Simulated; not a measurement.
## 1T-HgI2 monolayer in a perpendicular field

What dipole does a perpendicular field induce in the 1T-HgI2 monolayer, and does the gap follow? A positive field points along +c.

Main program and level: unnamed code; plane-wave DFT, PBEsol-D3(BJ), built-in PAW, in the first sound run; inputs show where later runs differ.

Most raw output is cut from this account.

### Step 1. Set-up

The cell holds 3 atoms: 2 I and 1 Hg. Cell: a = 3.708 Å, b = 3.708 Å, c = 37.371 Å, α = 90.0°, β = 90.0°, γ = 120.0°. Vacuum lies along c.

### Step 2. Relaxing the slab

The starting cell is a guess, so the in-plane lattice and the atoms are relaxed first, with the slab cut off from its images along the normal.

Contents of input.yaml:

```yaml
crystal:
  lattice:
    - [3.707964, 0.0, 0.0]
    - [-1.853982, 3.2111910203, 0.0]
    - [0.0, 0.0, 37.3710547087]
  atoms:
    - { symbol: I, position: [0.6666666667, 0.3333333333, 0.4575733849] }
    - { symbol: Hg, position: [0.0, 0.0, 0.5] }
    - { symbol: I, position: [0.3333333333, 0.6666666667, 0.5424266151] }
  periodic: [true, true, false]
kpoints:
  mp_grid: { grid: [12, 12, 1] }
hamiltonian:
  xc: pbesol
  dispersion: d3bj
scf:
  occupations: { method: fermi_dirac, width: 0.05 }
  convergence: { dr2_threshold: 1.0e-09 }
relax:
  f_tol: 0.004
  max_steps: 90
  cell: {}
output:
  write_potential: true
  write_density: true
  volumetric_format: npy
```

Run with:

```
dft run input.yaml --threads 4 --pin off --max-ram 6144MiB --backend cpu --events-out ev --progress --plain --runs-dir out
```

Elapsed: 56 s, on 4 threads of Arm Neoverse V2, shared host; peak memory 1 GiB; 3.6 min of CPU time.

Relaxation path:

| step | energy less that of the first step (eV) | largest force component (eV/Å) | volume (Å³) |
| --- | --- | --- | --- |
| 1 | 0.0000 | 4.0361 | 444.98 |
| 2 | -1.2635 | 1.4254 | 455.57 |
| 3 | -1.7929 | 0.5149 | 500.42 |
| 4 | -1.9522 | 0.1243 | 542.00 |
| 5 | -1.9658 | 0.0176 | 558.15 |
| 6 | -1.9659 | 0.0035 | 559.90 |
| 7* | -1.9776 | 0.0028 | 559.90 |
| 8 | -1.9788 | 0.0015 | 564.79 |
| 9 | -1.9789 | 0.0097 | 567.47 |
| 10 | -1.9790 | 0.0001 | 567.60 |
| 11* | -1.9792 | 0.0000 | 567.60 |

Relaxation steps marked * repeat the geometry before them on a plane-wave basis chosen anew for their cell, so energy and pressure can jump there.

Forces are held to the 12 operations that the run works with; a distortion that breaks them can't arise in this run.

| cell as run | before | after | change |
| --- | --- | --- | --- |
| a (Å) | 3.708 | 4.188 | +12.9 % |
| b (Å) | 3.708 | 4.188 | +12.9 % |

The atoms that moved most (Å, along periodic axes as changes of fractional coordinates times the final cell, across vacuum about the mean position):

| atom | dx | dy | dz | length |
| --- | --- | --- | --- | --- |
| I3 | 0.000 | 0.000 | 0.158 | 0.158 |
| I1 | 0.000 | 0.000 | -0.158 | 0.158 |

The relaxed structure:

```xyz
3
Lattice="4.1878 0.0000 0.0000 -2.0939 3.6268 0.0000 0.0000 0.0000 37.3711" Properties=species:S:1:pos:R:3
I     2.0939    1.2089   16.9421
Hg    0.0000    0.0000   18.6855
I     0.0000    2.4178   20.4289
```

The lattice constant a goes from 3.708 to 4.188 Å.

### Step 3. Atoms held, field 0

A sawtooth potential applies the field, turning back in the middle of the vacuum. With the dipole correction the typed value is the field outside the slab. The induced dipole is small, so the SCF threshold is tight.

The cell differs from the one that the last finished run ended in (c 37.371 → 21.487 Å).

Contents of input.yaml:

```yaml
crystal:
  lattice:
    - [4.1878384585, 0.0, 0.0]
    - [-2.0939192293, 3.626774492, 0.0]
    - [0.0, 0.0, 21.4867655785]
  atoms:
    - { symbol: I, position: [0.6666666667, 0.3333333333, 0.4188624838] }
    - { symbol: Hg, position: [0.0, 0.0, 0.5] }
    - { symbol: I, position: [0.3333333333, 0.6666666667, 0.5811375162] }
kpoints:
  mp_grid: { grid: [18, 18, 1] }
  band_path:
    path: [[0, 0, 0], [0.5, 0, 0], [0.33333333, 0.33333333, 0], [0, 0, 0]]
    npoints: 16
hamiltonian:
  xc: pbesol
  dispersion: d3bj
scf:
  occupations: { method: fermi_dirac, width: 0.05 }
  convergence: { dr2_threshold: 1.0e-10 }
efield:
  axis: 3
  dipole_correction: true
  ramp_position: 0.97
  ramp_width: 0.06
  amplitude: 0
output:
  dos: { projected: true, e_range: [-6, 5] }
  bader: true
  write_potential: true
  write_density: true
  volumetric_format: npy
  elf: true
```

The job ended after 21 s (4 threads; peak memory 0.81 GiB).

Numbers from this step:

- dipole along the normal: -7.61e-7 e·Å
- gap along the path: 1.291 eV
- smallest direct gap along the path: 1.564 eV
- ionisation energy, upper face: 5.910 eV
- electron affinity, upper face: 4.619 eV
- gap, the smaller of path and mesh: 1.291 eV

Running mean over a fixed 2.5 Å (it still follows the layers) of the planar mean; the ramp of the sawtooth is left out. Electron's electrostatic potential energy less the Fermi level against z:

| z (Å) | electron's electrostatic potential energy less the Fermi level (eV) |
| --- | --- |
| 2.98 | 5.25 |
| 3.43 | 5.25 |
| 3.88 | 5.25 |
| 4.18 | 5.25 |
| 4.63 | 5.25 |
| 5.07 | 5.25 |
| 5.52 | 5.24 |
| 5.97 | 5.21 |
| 6.27 | 5.16 |
| 6.71 | 4.91 |
| 7.16 | 4.10 |
| 7.61 | 2.98 |
| 8.06 | 1.85 |
| 8.51 | 0.572 |
| 8.80 | -0.280 |
| 9.25 | -1.77 |
| 9.70 | -2.98 |
| 10.15 | -3.60 |
| 10.59 | -3.80 |
| 10.89 | -3.80 |
| 11.34 | -3.60 |
| 11.79 | -2.98 |
| 12.24 | -1.77 |
| 12.68 | -0.280 |
| 12.98 | 0.572 |
| 13.43 | 1.85 |
| 13.88 | 2.98 |
| 14.32 | 4.10 |
| 14.77 | 4.91 |
| 15.22 | 5.16 |
| 15.52 | 5.21 |
| 15.97 | 5.24 |
| 16.41 | 5.25 |
| 16.86 | 5.25 |
| 17.31 | 5.25 |
| 17.61 | 5.25 |
| 18.05 | 5.25 |
| 18.50 | 5.25 |

The density of states has structure finer than the step of the table below, so its rows give means over 0.25 eV, whole bins alone (the curve runs from -6 to 2.63 eV). Peaks (eV: height): -5.260: 7.57, -2.660: 7.50, -2.000: 5.74, -1.400: 9.39, -1.150: 11.6, 1.220: 6.91, 1.660: 6.31.

The density of states by energy, zero at the Fermi level of the run, which the smearing sets inside the gap; means over each step:

| energy (eV) | density of states (states/eV a cell) |
| --- | --- |
| -5.75 | 0 |
| -5.50 | 0.0272 |
| -5.25 | 4.65 |
| -5.00 | 2.48 |
| -4.75 | 0.638 |
| -4.50 | 0 |
| -4.25 | 0 |
| -4.00 | 0.843 |
| -3.75 | 1.59 |
| -3.50 | 1.90 |
| -3.25 | 1.47 |
| -3.00 | 2.17 |
| -2.75 | 4.11 |
| -2.50 | 3.50 |
| -2.25 | 2.82 |
| -2.00 | 3.15 |
| -1.75 | 1.65 |
| -1.50 | 5.17 |
| -1.25 | 6.16 |
| -1.00 | 3.97 |
| -0.75 | 1.51 |
| -0.50 | 0 |
| -0.25 | 0 |
| 0.00 | 0 |
| 0.25 | 0 |
| 0.50 | 0.00176 |
| 0.75 | 0.939 |
| 1.00 | 1.48 |
| 1.25 | 2.85 |
| 1.50 | 1.93 |
| 1.75 | 1.04 |
| 2.00 | 0 |

Projected DOS per atom over height of the atomic layer and energy from the Fermi level. Layers: I Hg I from below.

Values in states/eV, 22 rows by 3 columns, each cell a mean:
```
0.00 0.00 0.00
0.00 0.00 0.00
0.36 0.64 0.36
0.60 1.07 0.60
0.30 0.56 0.30
0.01 0.03 0.01
0.00 0.00 0.00
0.00 0.00 0.00
0.58 0.08 0.58
2.23 0.34 2.23
2.22 0.32 2.22
1.13 0.04 1.13
1.37 0.06 1.37
1.95 0.09 1.95
0.94 0.07 0.94
0.81 0.06 0.81
0.68 0.03 0.68
0.01 0.00 0.01
0.05 0.07 0.05
0.76 1.39 0.76
0.44 1.11 0.44
0.00 0.00 0.00
```
Columns: height of the atomic layer (Å) from 9 to 12.5; rows upwards: energy from the Fermi level (eV) from -5.96 to 2.59.

The electronic bands at the labelled points (eV, zero at the Fermi level of the run, which the smearing sets inside the gap):

| point | band 24 | band 25 | band 26 | band 27 | band 28 | band 29 | band 30 | band 31 |
| --- | --- | --- | --- | --- | --- | --- | --- | --- |
| Γ | -1.30 | -1.30 | -0.66 | -0.66 | 1.25 | 3.52 | 4.92 | 4.93 |
| halfway | -2.23 | -1.84 | -1.54 | -0.83 | 1.48 | 4.16 | 5.24 | 5.47 |
| M | -2.67 | -2.35 | -1.23 | -0.93 | 0.63 | 4.01 | 5.14 | 5.57 |
| halfway | -2.86 | -2.72 | -1.38 | -1.26 | 1.05 | 4.70 | 5.29 | 5.64 |
| K | -3.29 | -3.19 | -1.44 | -1.44 | 1.23 | 5.04 | 5.04 | 6.64 |
| halfway | -2.70 | -1.97 | -1.37 | -1.19 | 1.58 | 4.82 | 4.90 | 5.55 |
| Γ | -1.30 | -1.30 | -0.66 | -0.66 | 1.25 | 3.52 | 4.92 | 4.93 |

Electrostatic potential energy in the ca plane at fractional y = 0.000, with atoms of Hg within 0.2 Å of it. With pseudopotentials it is smooth inside the atoms' cores, unlike the true potential.

Values in eV, 6 rows by 16 columns, each cell a mean:
```
  4   4   4   4   4   4   4   1 -24 -28  -1   4   4   4   4   4
  4   4   4   4   4   4   3   1  -4  -6   1   2   4   4   4   4
  4   4   4   4   4   4   1  -3   1   2  -2   0   4   4   4   4
  4   4   4   4   4   4   1  -2   1   1  -1   0   4   4   4   4
  4   4   4   4   4   4   3   1 -10 -13   1   3   4   4   4   4
  4   4   4   4   4   4   4   1 -26 -30  -2   4   4   4   4   4
```
Columns run along c (16.0 Å, from fractional 0.09 to 0.83 of the cell; values clipped at the 3rd and 97th percentile), rows up along a (4.2 Å). Atoms in or near the plane, at fractional coordinates: Hg at (0.50, 0.00).

ELF in the ca plane at fractional y = 0.000, with atoms of Hg within 0.2 Å of it. It is the smooth field of the valence electrons, not physical close to the nuclei.

Ten even steps from '0' (0.00) to '9' (0.75), each cell a mean:
```
00000000000000000000124677642100000000000000
00000000000000000011223566532211100000000000
00000000000000012455532334323555421000000000
00000000000000125789874222247898753100000000
00000000000000247999986311268999974200000000
00000000000000247999997311379999975200000000
00000000000000136899985211258999863100000000
00000000000000013577753223235777632000000000
00000000000000001233322455422333210000000000
00000000000000000001124677642110000000000000
00000000000000000000125688653100000000000000
```
Columns run along c (16.0 Å, from fractional 0.09 to 0.83 of the cell), rows up along a (4.2 Å). Atoms in or near the plane, at fractional coordinates: Hg at (0.50, 0.00).

Valence density in the ca plane at fractional y = 0.000, with atoms of Hg within 0.2 Å of it. It is the smooth field of the valence electrons, not physical close to the nuclei.

Values in units of 1e0 e/Å³, 6 rows by 16 columns, each cell a mean:
```
0.0 0.0 0.0 0.0 0.0 0.0 0.0 0.1 3.8 5.6 0.2 0.0 0.0 0.0 0.0 0.0
0.0 0.0 0.0 0.0 0.0 0.0 0.1 0.2 0.4 0.5 0.2 0.1 0.0 0.0 0.0 0.0
0.0 0.0 0.0 0.0 0.0 0.0 0.1 0.3 0.1 0.1 0.3 0.2 0.0 0.0 0.0 0.0
0.0 0.0 0.0 0.0 0.0 0.0 0.1 0.3 0.1 0.1 0.2 0.2 0.0 0.0 0.0 0.0
0.0 0.0 0.0 0.0 0.0 0.0 0.0 0.1 0.8 1.1 0.2 0.1 0.0 0.0 0.0 0.0
0.0 0.0 0.0 0.0 0.0 0.0 0.0 0.1 5.4 7.9 0.2 0.0 0.0 0.0 0.0 0.0
```
Columns run along c (16.0 Å, from fractional 0.09 to 0.83 of the cell), rows up along a (4.2 Å). Atoms in or near the plane, at fractional coordinates: Hg at (0.50, 0.00).

The gap is 1.29 eV, with the valence edge 5.91 eV and the conduction edge 4.62 eV under the upper vacuum level. Spin-orbit coupling, left out in this run, matters for the bands of elements this heavy.

### Step 4. Single point, field 0.1 V/Å

input.yaml: that of step 3 with these lines changed.

```diff
@@ -25,6 +25,4 @@
   ramp_width: 0.06
-  amplitude: 0
+  amplitude: 0.1
 output:
-  dos: { projected: true, e_range: [-6, 5] }
-  bader: true
   write_potential: true
@@ -32,2 +30 @@
   volumetric_format: npy
-  elf: true
```

Wall time 19 s (4 threads); peak memory 0.8 GiB; 72 s of CPU time.

The dipole is 0.0474 e·Å, and the gap 1.291 eV.

### Step 5. Atoms held, field -0.1 V/Å

input.yaml: that of step 4 with these lines changed.

```diff
@@ -25,3 +25,3 @@
   ramp_width: 0.06
-  amplitude: 0.1
+  amplitude: -0.1
 output:
```

Wall time 20 s (4 threads); peak memory 0.8 GiB.

The dipole is -0.0474 e·Å, and the gap 1.291 eV.

### Step 6. Atoms held, field 0.2 V/Å

input.yaml: that of step 5 with these lines changed.

```diff
@@ -25,3 +25,3 @@
   ramp_width: 0.06
-  amplitude: -0.1
+  amplitude: 0.2
 output:
```

Wall time 20 s (4 threads); peak memory 0.8 GiB.

The dipole is 0.0947 e·Å, and the gap 1.290 eV.

### Step 7. Atoms held, field -0.2 V/Å

input.yaml: that of step 6 with these lines changed.

```diff
@@ -25,3 +25,3 @@
   ramp_width: 0.06
-  amplitude: 0.2
+  amplitude: -0.2
 output:
```

Elapsed: 21 s, on 4 threads; peak memory 0.79 GiB.

The dipole is -0.0947 e·Å, and the gap 1.290 eV.

### Step 8. Single point, field 0.35 V/Å

input.yaml: that of step 7 with these lines changed.

```diff
@@ -25,4 +25,6 @@
   ramp_width: 0.06
-  amplitude: -0.2
+  amplitude: 0.35
 output:
+  dos: { projected: true, e_range: [-6, 5] }
+  bader: true
   write_potential: true
@@ -30 +32,2 @@
   volumetric_format: npy
+  elf: true
```

The job ended after 23 s (4 threads; peak memory 0.81 GiB).

The dipole is 0.166 e·Å, and the gap 1.287 eV.

### Step 9. Response, atoms held

This step: plane-wave DFT, PBEsol-D3(BJ), built-in PAW; response to a field along the normal, atoms held.

The dipoles give the slope, and the difference of two potentials shows where the field is screened.

Numbers from this step:

| Item | Value |
| --- | --- |
| equivalent conductor thickness p/(ε₀AE) | 5.641 Å |
| distance between the outer atoms | 3.487 Å |

The dipole of the cell by applied field:

| applied field (V/Å) | dipole of the cell (e·Å) |
| --- | --- |
| -0.200 | -0.0947 |
| -0.100 | -0.0474 |
| 0.000 | -7.6e-7 |
| 0.100 | 0.0474 |
| 0.200 | 0.0947 |
| 0.350 | 0.166 |

Local field over the applied field, running mean. From the potentials at -0.1 and 0.1 V/Å; running mean over 2.5 Å. Local field over applied field against z:

z (Å), local field over applied field and a bar:
```
      4.5      0.998 ##############################
      5.0      0.995 ##############################
      5.5      0.986 ##############################
      6.0      0.959 #############################
      6.5      0.895 ###########################
      7.0      0.776 #######################
      7.5      0.615 #################
      8.0      0.438 ############
      8.5      0.272 ######
      9.0      0.150 ##
      9.5      0.095 
     10.0      0.084 
     10.5      0.084 
     11.0      0.084 
     11.5      0.084 
     12.0      0.096 
     12.5      0.153 ##
     13.0      0.276 ######
     13.5      0.443 ############
     14.0      0.619 ##################
     14.5      0.780 #######################
     15.0      0.897 ###########################
     15.5      0.960 #############################
     16.0      0.986 ##############################
     16.5      0.995 ##############################
     17.0      0.999 ##############################
```

Electrons, planar mean, per unit field. Induced electron density against z:

| z (Å) | induced electron density (e/Å³ per V/Å) |
| --- | --- |
| 4.5 | 6.0e-6 |
| 5.0 | 2.0e-5 |
| 5.5 | 6.3e-5 |
| 6.0 | 1.9e-4 |
| 6.5 | 5.4e-4 |
| 7.0 | 0.00138 |
| 7.5 | 0.00278 |
| 8.0 | 0.00328 |
| 8.5 | 0.00151 |
| 9.0 | 8.2e-4 |
| 9.5 | 2.1e-5 |
| 10.0 | -7.0e-4 |
| 10.5 | -5.4e-4 |
| 11.0 | 5.6e-4 |
| 11.5 | 6.9e-4 |
| 12.0 | -2.5e-5 |
| 12.5 | -8.6e-4 |
| 13.0 | -0.00155 |
| 13.5 | -0.00330 |
| 14.0 | -0.00275 |
| 14.5 | -0.00135 |
| 15.0 | -5.3e-4 |
| 15.5 | -1.8e-4 |
| 16.0 | -6.1e-5 |
| 16.5 | -1.9e-5 |
| 17.0 | -5.8e-6 |

The smaller of the gaps on the path and on the k-mesh, counted as 0 under 0.03 eV. Table of gap by applied field:

| applied field (V/Å) | gap (eV) |
| --- | --- |
| -0.200 | 1.29 |
| -0.100 | 1.29 |
| 0.000 | 1.29 |
| 0.100 | 1.29 |
| 0.200 | 1.29 |
| 0.350 | 1.29 |

By hand: between -0.1 and 0.1 V/Å the dipole changes by 0.09470 e·Å, a slope of 0.4735 e·Å²/V. A perfect conductor of thickness t has p = ε₀AEt, so t = 180.95 × 0.4735 / 15.188 = 5.64 Å (e/ε₀ = 180.95 V·Å, A in Å²).

The induced dipole is that of a conductor 5.64 Å thick.

### Step 10. With spin-orbit coupling, k-mesh 12×12×1

This step: plane-wave DFT, PBE, fully relativistic PAW with spin-orbit coupling.

Heavy atoms split their bands by spin-orbit coupling, so this run uses fully relativistic files and two-component states.

Contents of input.yaml:

```yaml
crystal:
  lattice:
    - [4.1878384585, 0.0, 0.0]
    - [-2.0939192293, 3.626774492, 0.0]
    - [0.0, 0.0, 21.4867655785]
  atoms:
    - { symbol: I, position: [0.6666666667, 0.3333333333, 0.4188624838] }
    - { symbol: Hg, position: [0.0, 0.0, 0.5] }
    - { symbol: I, position: [0.3333333333, 0.6666666667, 0.5811375162] }
kpoints:
  mp_grid: { grid: [12, 12, 1] }
  band_path: { path: [[0, 0, 0], [0.12, 0, 0]], npoints: 24 }
hamiltonian:
  xc: pbe
  pseudopotentials: { kind: paw_fr }
magnetization:
  noncollinear: true
  spin_orbit: true
scf:
  occupations: { method: fermi_dirac, width: 0.05 }
  convergence: { dr2_threshold: 1.0e-09 }
efield:
  axis: 3
  dipole_correction: true
  ramp_position: 0.97
  ramp_width: 0.06
  amplitude: 0
output:
  write_potential: true
  write_density: true
  volumetric_format: npy
```

Wall time 71 s (4 threads); peak memory 2 GiB.

This step gave:

```yaml
dipole_along_the_normal: -3.40e-6 e·Å
gap_along_the_path: 1.677 eV
smallest_direct_gap_along_the_path: 1.677 eV
gap_the_smaller_of_path_and_mesh: 1.059 eV
```

[end of part 1 of 2]

[Logs are printed without paths, hosts, clocks, repeated set-up lines and the standing remarks that a program may print on its own settings, such as how far it seeks lower states.]

[Hosts, paths, dates, database ids (printed as entryN), source tags and the programs' standing remarks are cut or masked in the printed files.]

[Maps of the electrostatic potential energy from the program leave out the sawtooth potential of an applied field or a dipole correction, so their vacuum need not be flat; planar profiles and work functions include it.]
